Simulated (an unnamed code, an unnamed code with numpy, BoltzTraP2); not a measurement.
# Carriers in KLaSe2 (invented, started as CuAu-ordered zincblende), part 4 of 4

How do electrons and holes move in KLaSe2 (invented, started as CuAu-ordered zincblende)? Find the band edges, their curvature and the transport coefficients against doping.

unnamed code; DFT PBEsol, scalar-relativistic, plane waves, PAW.

So far, gap on the ground-state mesh (eV): step 2 (a first look on a coarse mesh) 1.79; step 3 (relaxing cell and atoms) 2.36; step 4 (relaxing cell and atoms, k-mesh 6×6×4, smearing width 0.02 eV) 2.33; step 9 (k-mesh 6×6×4, smearing width 0.01 eV, other band count) 2.33.

### 10. Boltzmann transport at constant relaxation time

Boltzmann transport with one relaxation time: doping only moves the chemical potential, and τ drops out of the Seebeck and Hall coefficients.

This step: DFT PBEsol, scalar-relativistic, plane waves, PAW (unnamed code with numpy post-processing).

Numbers from this step:

```
hole density-of-states mass at 300 K     : 4.8 m_e, all valleys
electron density-of-states mass at 300 K : 0.579 m_e, all valleys; rough where light
gap used                                 : 2.332 eV
```

Rigid bands, constant relaxation time; rows that the mesh does not resolve are left out; y agrees with x. Transport, by row, the first 40 of 48 rows:

| T (K) | doping (cm^-3, + holes) | mu - E_VBM (eV) | S x (uV/K) | S z (uV/K) | sigma/tau x (1/(Ω m s)) | sigma/tau z (1/(Ω m s)) | kappa_e/tau x (W/(m K s)) | kappa_e/tau z (W/(m K s)) | S² sigma/tau x (W/(m K² s)) | S² sigma/tau z (W/(m K² s)) | R_H, B along z (cm³/C) | Lorenz number (1e-8 V²/K²) | conductivity mass (m_e) | minority/majority carriers | mean S with tau ~ 1/DOS (uV/K) |
| --- | --- | --- | --- | --- | --- | --- | --- | --- | --- | --- | --- | --- | --- | --- | --- |
| 300 | -1.00e21 | 2.744 | -19.3 | 5.1 | 2.12e19 | 1.20e19 | 1.54e14 | 7.88e13 | 7.94e9 | 3.13e8 | -0.00631 | 2.38 | 1.55 | 2.10e-47 | 34.8 |
| 300 | -3.00e20 | 2.569 | -40 | -37.4 | 1.09e19 | 7.80e18 | 7.57e13 | 5.27e13 | 1.75e10 | 1.09e10 | -0.0209 | 2.29 | 0.855 | 6.00e-44 | -5.3 |
| 300 | -1.00e20 | 2.455 | -78.5 | -78 | 4.51e18 | 3.27e18 | 2.94e13 | 2.11e13 | 2.78e10 | 1.99e10 | -0.0627 | 2.17 | 0.688 | 1.50e-41 | -41.1 |
| 300 | -3.00e19 | 2.38 | -147.6 | -147.7 | 1.48e18 | 1.08e18 | 8.81e12 | 6.36e12 | 3.23e10 | 2.35e10 | -0.209 | 1.98 | 0.627 | 9.00e-40 | -103.6 |
| 300 | -1.00e19 | 2.337 | -229.1 | -229.3 | 5.08e17 | 3.69e17 | 2.86e12 | 2.07e12 | 2.67e10 | 1.94e10 | -0.626 | 1.88 | 0.61 | 1.40e-38 | -180.4 |
| 300 | -3.00e18 | 2.301 | -327.7 | -327.8 | 1.54e17 | 1.12e17 | 8.48e11 | 6.15e11 | 1.65e10 | 1.20e10 | -2.09 | 1.83 | 0.604 | 2.00e-37 | -276.7 |
| 300 | -1.00e18 | 2.271 | -420.8 | -420.9 | 5.15e16 | 3.74e16 | 2.81e11 | 2.04e11 | 9.12e9 | 6.62e9 | -6.27 | 1.82 | 0.602 | 1.90e-36 | -369.1 |
| 300 | -1.00e17 | 2.211 | -618.5 | -618.6 | 5.16e15 | 3.74e15 | 2.81e10 | 2.04e10 | 1.97e9 | 1.43e9 | -62.7 | 1.81 | 0.601 | 1.90e-34 | -566.5 |
| 300 | 1.00e17 | 0.2037 | 885.3 | 839.8 | 1.74e15 | 1.24e14 | 8.03e9 | 5.46e8 | 1.36e9 | 87500000 | 90 | 1.54 | 2.35 | 1.90e-34 | 852.3 |
| 300 | 1.00e18 | 0.1441 | 686.9 | 641.4 | 1.74e16 | 1.24e15 | 8.03e10 | 5.46e9 | 8.20e9 | 5.10e8 | 9 | 1.54 | 2.35 | 1.90e-36 | 653.9 |
| 300 | 3.00e18 | 0.1157 | 592.3 | 546.8 | 5.21e16 | 3.72e15 | 2.41e11 | 1.64e10 | 1.83e10 | 1.11e9 | 3 | 1.54 | 2.35 | 2.10e-37 | 559.4 |
| 300 | 1.00e19 | 0.0843 | 488.6 | 443.4 | 1.74e17 | 1.23e16 | 8.04e11 | 5.47e10 | 4.15e10 | 2.42e9 | 0.9 | 1.54 | 2.35 | 1.90e-38 | 456 |
| 300 | 3.00e19 | 0.0552 | 394.3 | 349.5 | 5.21e17 | 3.64e16 | 2.42e12 | 1.64e11 | 8.10e10 | 4.45e9 | 0.3 | 1.55 | 2.35 | 2.10e-39 | 362.4 |
| 300 | 1.00e20 | 0.0217 | 291.6 | 248.6 | 1.73e18 | 1.16e17 | 8.12e12 | 5.52e11 | 1.47e11 | 7.16e9 | 0.0897 | 1.57 | 2.36 | 1.70e-40 | 262.1 |
| 300 | 3.00e20 | -0.0134 | 199.6 | 163 | 5.14e18 | 3.07e17 | 2.50e13 | 1.69e12 | 2.05e11 | 8.16e9 | 0.0298 | 1.62 | 2.39 | 1.50e-41 | 175.4 |
| 300 | 1.00e21 | -0.0688 | 104.9 | 96.2 | 1.64e19 | 7.78e17 | 8.97e13 | 5.85e12 | 1.80e11 | 7.21e9 | 0.00893 | 1.84 | 2.52 | 5.10e-43 | 88.1 |
| 600 | -1.00e21 | 2.704 | -46.2 | -13.9 | 1.90e19 | 1.10e19 | 2.55e14 | 1.22e14 | 4.05e10 | 2.12e9 | -0.00759 | 2.15 | 1.73 | 1.40e-23 | 40.2 |
| 600 | -3.00e20 | 2.548 | -81.2 | -70.7 | 9.85e18 | 6.85e18 | 1.22e14 | 7.33e13 | 6.49e10 | 3.42e10 | -0.0223 | 1.99 | 0.955 | 9.50e-22 | -20.2 |
| 600 | -1.00e20 | 2.43 | -141.2 | -136.8 | 4.05e18 | 2.91e18 | 4.62e13 | 3.03e13 | 8.09e10 | 5.44e10 | -0.0649 | 1.86 | 0.768 | 2.80e-20 | -84.3 |
| 600 | -3.00e19 | 2.339 | -228.7 | -225.9 | 1.32e18 | 9.52e17 | 1.42e13 | 9.53e12 | 6.90e10 | 4.86e10 | -0.214 | 1.76 | 0.706 | 5.30e-19 | -171 |
| 600 | -1.00e19 | 2.273 | -318.1 | -315.7 | 4.51e17 | 3.25e17 | 4.73e12 | 3.20e12 | 4.56e10 | 3.24e10 | -0.642 | 1.72 | 0.689 | 5.70e-18 | -259.6 |
| 600 | -3.00e18 | 2.208 | -419.9 | -417.7 | 1.36e17 | 9.85e16 | 1.42e12 | 9.62e11 | 2.40e10 | 1.72e10 | -2.14 | 1.71 | 0.683 | 6.80e-17 | -361 |
| 600 | -1.00e18 | 2.15 | -514 | -511.8 | 4.56e16 | 3.29e16 | 4.72e11 | 3.21e11 | 1.20e10 | 8.62e9 | -6.41 | 1.7 | 0.682 | 6.20e-16 | -455 |
| 600 | -1.00e17 | 2.03 | -712.2 | -710 | 4.56e15 | 3.29e15 | 4.72e10 | 3.21e10 | 2.31e9 | 1.66e9 | -64.1 | 1.7 | 0.681 | 6.30e-14 | -653.1 |
| 600 | 1.00e17 | 0.4589 | 950.7 | 969.7 | 1.56e15 | 9.48e13 | 1.25e10 | 1.53e9 | 1.41e9 | 89100000 | 93.3 | 1.37 | 2.63 | 6.30e-14 | 923.2 |
| 600 | 1.00e18 | 0.3398 | 752.2 | 771.3 | 1.56e16 | 9.48e14 | 1.25e11 | 1.53e10 | 8.81e9 | 5.64e8 | 9.33 | 1.37 | 2.63 | 6.30e-16 | 724.8 |
| 600 | 3.00e18 | 0.2829 | 657.6 | 676.7 | 4.67e16 | 2.84e15 | 3.74e11 | 4.59e10 | 2.02e10 | 1.30e9 | 3.11 | 1.38 | 2.63 | 7.00e-17 | 630.1 |
| 600 | 1.00e19 | 0.2205 | 553.8 | 573.3 | 1.56e17 | 9.46e15 | 1.25e12 | 1.53e11 | 4.78e10 | 3.11e9 | 0.933 | 1.38 | 2.63 | 6.30e-18 | 526.4 |
| 600 | 3.00e19 | 0.1631 | 459.2 | 479.4 | 4.66e17 | 2.83e16 | 3.75e12 | 4.59e11 | 9.84e10 | 6.50e9 | 0.311 | 1.38 | 2.64 | 6.90e-19 | 431.9 |
| 600 | 1.00e20 | 0.099 | 355.7 | 378.4 | 1.55e18 | 9.34e16 | 1.25e13 | 1.53e12 | 1.96e11 | 1.34e10 | 0.0934 | 1.39 | 2.65 | 6.00e-20 | 328.6 |
| 600 | 3.00e20 | 0.0368 | 261.7 | 291.6 | 4.59e18 | 2.73e17 | 3.80e13 | 4.62e12 | 3.14e11 | 2.32e10 | 0.0313 | 1.42 | 2.68 | 6.00e-21 | 235.2 |
| 600 | 1.00e21 | -0.0445 | 160.9 | 213.7 | 1.46e19 | 8.79e17 | 1.30e14 | 1.54e13 | 3.77e11 | 4.01e10 | 0.00956 | 1.53 | 2.82 | 3.70e-22 | 134.7 |
| 900 | -1.00e21 | 2.643 | -75.9 | -43.6 | 1.55e19 | 9.11e18 | 2.61e14 | 1.20e14 | 8.94e10 | 1.73e10 | -0.01 | 1.78 | 2.11 | 2.00e-15 | 16.3 |
| 900 | -3.00e20 | 2.496 | -126.9 | -108.9 | 7.73e18 | 5.18e18 | 1.24e14 | 6.47e13 | 1.25e11 | 6.14e10 | -0.0274 | 1.69 | 1.23 | 4.50e-14 | -58.2 |
| 900 | -1.00e20 | 2.377 | -196.9 | -184.7 | 3.19e18 | 2.21e18 | 4.86e13 | 2.71e13 | 1.24e11 | 7.55e10 | -0.0758 | 1.61 | 0.985 | 6.20e-13 | -140.1 |
| 900 | -3.00e19 | 2.268 | -290 | -280 | 1.04e18 | 7.30e17 | 1.54e13 | 8.80e12 | 8.75e10 | 5.73e10 | -0.245 | 1.56 | 0.902 | 8.60e-12 | -222.6 |
| 900 | -1.00e19 | 2.177 | -381.4 | -372 | 3.56e17 | 2.50e17 | 5.20e12 | 3.00e12 | 5.17e10 | 3.46e10 | -0.73 | 1.55 | 0.879 | 8.30e-11 | -314.2 |
| 900 | -3.00e18 | 2.082 | -484 | -474.8 | 1.08e17 | 7.58e16 | 1.57e12 | 9.07e11 | 2.52e10 | 1.71e10 | -2.43 | 1.54 | 0.871 | 9.40e-10 | -416.8 |
| 900 | -1.00e18 | 1.996 | -578.3 | -569.2 | 3.60e16 | 2.54e16 | 5.23e11 | 3.03e11 | 1.20e10 | 8.21e9 | -7.27 | 1.54 | 0.869 | 8.50e-9 | -511.1 |
| 900 | -1.00e17 | 1.817 | -776.6 | -767.5 | 3.60e15 | 2.54e15 | 5.24e10 | 3.03e10 | 2.17e9 | 1.50e9 | -72.7 | 1.54 | 0.868 | 8.60e-7 | -709.4 |

Mean of the diagonal. The Seebeck coefficient by p-type doping:

```csv
p-type doping (cm^-3),300 K (μV/K),600 K (μV/K),900 K (μV/K)
1.0e17,870,957,1008
1.0e18,672,759,810
3.0e18,577,664,715
1.0e19,474,560,612
3.0e19,379,466,517
1.0e20,277,363,414
3.0e20,187,272,321
1.0e21,102,178,221
```

The density of states has structure finer than the step of the table below, so its rows give means over 0.2 eV, whole bins alone (the curve runs from -1.5 to 3.82 eV). Peaks (eV: height): -1.38: 14.8, 3.10: 24.6, 3.18: 93.0, 3.26: 65.5, 3.34: 61.2.

Density of states against energy, zero at the valence-band maximum; means over each step:

```csv
energy (eV),density of states (states/eV/cell)
-1.4,10.5
-1.2,8.30
-1.0,10.6
-0.8,6.61
-0.6,9.26
-0.4,7.02
-0.2,4.76
0.0,1.24
0.2,0
0.4,0
0.6,0
0.8,0
1.0,0
1.2,0
1.4,0
1.6,0
1.8,0
2.0,0
2.2,0
2.4,0.131
2.6,0.461
2.8,3.13
3.0,13.6
3.2,40.5
3.4,19.7
3.6,4.54
```

Settings: bands on 12×12×8 points, 924 star functions (5 a point), sums on 72×72×48; no shift of the gap.

The thermal density-of-states mass of electrons, 0.58 mₑ, agrees with 0.55 mₑ from the curvature and the valley count.

### 11. BoltzTraP2

A public code on the same bands checks the own sums.

This step: DFT PBEsol, scalar-relativistic, plane waves, PAW; rigid bands, constant relaxation time (BoltzTraP2 26.3.1).

Command:

```bash
$ btp2 -vv -n 2 interpolate -m 10 -e -0.2 -E 0.2 boltztrap.boltztrap
$ btp2 -vv -n 2 integrate interpolation.bt2 200:900:200
```

Numbers of over 12 decimals in the logs are rounded to 6 here.

What it wrote:

```text
[... loader messages cut ...]
INFO    │ successfully loaded a VASP calculation
INFO    │ Fermi energy: 0.166364
INFO    │ Number of independent second-order linear response tensors: 2
INFO    │ Nvalence (before BANDANA) = 52.0
INFO    │ BANDANA output
INFO    │ 20 0.063453 0.077018 True
INFO    │ 21 0.066531 0.086922 True
INFO    │ 22 0.080865 0.105664 True
INFO    │ 23 0.082199 0.108833 True
INFO    │ 24 0.094951 0.123510 True
INFO    │ 25 0.103869 0.123510 True
INFO    │ 26 0.209217 0.234884 True
INFO    │ 27 0.228594 0.238965 True
INFO    │ 28 0.238500 0.241699 True
INFO    │ 29 0.239648 0.243270 True
INFO    │ 30 0.240238 0.243759 True
INFO    │ 31 0.241564 0.247249 True
INFO    │ 32 0.244887 0.247644 True
INFO    │ 33 0.246141 0.268056 True
INFO    │ 34 0.248345 0.279242 True
INFO    │ 35 0.263864 0.288564 True
INFO    │ Nvalence (after BANDANA chops off low and high lying bands) = 12.0
INFO    │ there are 140 irreducible k points in the input
INFO    │ 1400 irreducible k points have been requested
INFO    │ 16 unique rotations
INFO    │ 22400 total k points in the sphere
INFO    │ 1675 irreducible k points have been generated
INFO    │ the interpolation took 0.0861 s
INFO    │ about to save the results to <dir>
INFO    │ saving the results took 0.0915 s
INFO    │ successfully loaded a BT2 calculation
INFO    │ Fermi energy: 0.166364
INFO    │ sucessfully loaded interpolation.bt2
INFO    │ rebuilding the bands took 0.365 s
INFO    │ computing the DOS took 0.148 s
INFO    │ smoothing the DOS took 0.000426 s
INFO    │ Temperatures: [200. 400. 600. 800.]
INFO    │ Fermi level from DFT: 0.166364
INFO    │ Refined Fermi level: 0.166356
INFO    │ Intrinsic chemical potential for each T: [0.16635635 0.16635635 0.16635635 0.16635635]
INFO    │ Chemical potentials: [0.08672489 0.08704151 0.08735814 0.08767476 0.08799139 0.08830802
INFO    │  ...
INFO    │ computing the FD moments took 0.118 s
INFO    │ trace output file: interpolation.trace
INFO    │ conductivity/seebeck output file: interpolation.condtens
INFO    │ Hall coefficient output file: interpolation.halltens
INFO    │ JSON output file: interpolation.btj
```

Elapsed: 2.9 s, on 2 threads of AMD EPYC 9R45, shared host; peak memory 0.89 GiB.

Resolved: 1.6 or more steps of the interpolation mesh to the thermal or Fermi wavevector, and some 400 points in the thermal shell; interpolated between the rows of .condtens and .halltens to the stated doping; y agrees with x. Transport, by row, the first 40 of 48 rows:

```csv
T (K),"doping (cm^-3, + holes)",mu - E_VBM (eV),S x (uV/K),S z (uV/K),sigma/tau x (1/(Ω m s)),sigma/tau z (1/(Ω m s)),kappa_e/tau x (W/(m K s)),kappa_e/tau z (W/(m K s)),"R_H xyz, B along z (cm³/C)",resolved by the mesh
200,-1.00e21,2.75,-11.5,7.4,2.15e19,1.21e19,1.03e14,5.52e13,-0.00617,yes
200,-3.00e20,2.573,-29.1,-28.5,1.13e19,8.01e18,5.23e13,3.76e13,-0.0204,yes
200,-1.00e20,2.459,-52.6,-51.8,4.60e18,3.32e18,2.10e13,1.53e13,-0.0626,no
200,-3.00e19,2.388,-109.3,-108.1,1.50e18,1.13e18,6.47e12,4.65e12,-0.211,no
200,-1.00e19,2.352,-178.2,-181.5,5.32e17,3.90e17,2.08e12,1.49e12,-0.616,no
200,-1.00e18,2.304,-364.3,-371,5.57e16,3.98e16,2.00e11,1.40e11,-5.97,no
200,1.00e18,0.0856,645,589.8,1.78e16,1.63e15,5.92e10,4.00e9,9.08,yes
200,1.00e19,0.0455,447,391.9,1.78e17,1.61e16,5.94e11,4.00e10,0.907,yes
200,3.00e19,0.0258,353.2,298.2,5.34e17,4.72e16,1.79e12,1.20e11,0.302,yes
200,1.00e20,0.0022,252.1,198.1,1.78e18,1.45e17,6.00e12,3.98e11,0.0899,yes
200,3.00e20,-0.0244,163.1,114.5,5.31e18,3.55e17,1.85e13,1.18e12,0.0296,yes
200,1.00e21,-0.0725,76.3,59.6,1.69e19,7.71e17,6.81e13,3.68e12,0.00884,yes
400,-1.00e21,2.734,-28.1,0.5,2.06e19,1.17e19,2.00e14,9.86e13,-0.00663,yes
400,-3.00e20,2.565,-53.8,-49.9,1.07e19,7.61e18,9.49e13,6.34e13,-0.021,yes
400,-1.00e20,2.449,-101.7,-99.4,4.38e18,3.17e18,3.63e13,2.59e13,-0.0631,yes
400,-3.00e19,2.37,-179.6,-177.7,1.43e18,1.05e18,1.09e13,7.84e12,-0.21,no
400,-1.00e19,2.32,-264.4,-263.8,4.92e17,3.62e17,3.63e12,2.58e12,-0.627,yes
400,-1.00e18,2.235,-457.9,-458.2,5.01e16,3.67e16,3.60e11,2.55e11,-6.24,yes
400,1.00e18,0.2067,714.6,685,1.69e16,1.06e15,9.78e10,8.14e9,9.02,yes
400,1.00e19,0.127,516.3,487.1,1.69e17,1.06e16,9.81e11,8.20e10,0.902,yes
400,3.00e19,0.0886,421.8,393.3,5.06e17,3.14e16,2.95e12,2.47e11,0.301,yes
400,1.00e20,0.0449,318.5,292.7,1.68e18,1.02e17,9.91e12,8.30e11,0.0901,yes
400,3.00e20,8.00e-4,225.3,207.3,4.99e18,2.81e17,3.03e13,2.55e12,0.03,yes
400,1.00e21,-0.0629,127.1,138.4,1.59e19,7.92e17,1.07e14,9.04e12,0.0091,yes
600,-1.00e21,2.704,-46,-13.6,1.90e19,1.09e19,2.56e14,1.23e14,-0.00761,yes
600,-3.00e20,2.548,-81.2,-71.1,9.88e18,6.86e18,1.22e14,7.30e13,-0.0222,yes
600,-1.00e20,2.431,-141.7,-136.6,4.05e18,2.91e18,4.62e13,3.05e13,-0.0649,yes
600,-3.00e19,2.34,-229,-225.1,1.32e18,9.57e17,1.42e13,9.60e12,-0.214,yes
600,-1.00e19,2.274,-318.1,-314.9,4.51e17,3.28e17,4.75e12,3.22e12,-0.641,yes
600,-1.00e18,2.15,-513.9,-511,4.57e16,3.32e16,4.75e11,3.22e11,-6.39,yes
600,1.00e18,0.3398,752,771,1.56e16,9.48e14,1.24e11,1.53e10,9.33,yes
600,1.00e19,0.2206,553.7,573,1.56e17,9.47e15,1.25e12,1.53e11,0.933,yes
600,3.00e19,0.1632,459.1,479.2,4.67e17,2.83e16,3.75e12,4.60e11,0.311,yes
600,1.00e20,0.0991,355.5,378.2,1.55e18,9.34e16,1.25e13,1.54e12,0.0935,yes
600,3.00e20,0.0369,261.5,291.6,4.59e18,2.73e17,3.80e13,4.63e12,0.0313,yes
600,1.00e21,-0.0444,160.7,213.8,1.46e19,8.78e17,1.30e14,1.54e13,0.00957,yes
800,-1.00e21,2.665,-65.2,-32.6,1.68e19,9.79e18,2.67e14,1.25e14,-0.00909,yes
800,-3.00e20,2.517,-111.1,-95.3,8.54e18,5.78e18,1.28e14,6.96e13,-0.0251,yes
800,-1.00e20,2.399,-178.5,-168.5,3.52e18,2.48e18,4.97e13,2.94e13,-0.0705,yes
800,-3.00e19,2.296,-270.1,-262.1,1.15e18,8.20e17,1.56e13,9.50e12,-0.23,yes
```

Where its mesh resolves the carriers it lies within 1 µV/K of the own sums, in the mean over directions.

### 12. What came out

```yaml
gap: 2.332 eV, direct
valence_band_maximum: Γ
conduction_band_minimum: Γ
electron_masses_m: 0.496, 0.496, 0.684
hole_masses_along_100_from_the_top_branch_down_m: 2.54, 0.613
hole_masses_along_001_from_the_top_branch_down_m: 8.17, 8.17
seebeck_coefficient_at_300_k_n_type_1e19_cm_minus3_x_y_z: -229, -229, -229 µV/K
seebeck_coefficient_at_300_k_p_type_1e19_cm_minus3_x_y_z: 489, 489, 443 µV/K
```

KLaSe2 (invented, started as CuAu-ordered zincblende) has a direct gap of 2.33 eV at this level, from Γ to Γ, with conductivity masses of 0.55 mₑ (from the curvature) for electrons and 2.4 mₑ (thermal average) for holes. The valence top is 2-fold degenerate, so holes have several branches whose masses depend on direction. At 1e20 cm⁻³ and 300 K the power factor over τ is larger for holes, by a factor of 4.0; equal relaxation times are assumed, which favours heavy bands. BoltzTraP2 and the finer own interpolation differ by 0 µV/K in the median over 12 shared points, 0 at most. Between 1e17 and 1e18 cm⁻³ the Seebeck coefficient of holes falls by 198 µV/K, the (k/e) ln 10 = 198 µV/K a decade of a non-degenerate gas. At 300 K and 1e18 cm⁻³ the holes give a Lorenz number of 1.54e-8 V²/K², against 1.86e-8 for one parabolic band: bands that are flat along one direction or narrow against kT pull it down (1.49e-8 in two dimensions). Semilocal functionals usually give gaps that are too small, and light masses that are too light along with them. Spin–orbit coupling is left out, which can shift and split bands of the heavier elements. The structure was built on a prototype and is not known to exist; its stability against other structures was not tested.

[Launcher and loader lines and one remark on files are left out of these logs.]

[Logs are printed without paths, hosts, clocks, repeated set-up lines and the standing remarks that a program may print on its own settings, such as how far it seeks lower states.]

[Hosts, paths, dates, database ids (printed as entryN), source tags and the programs' standing remarks are cut or masked in the printed files.]
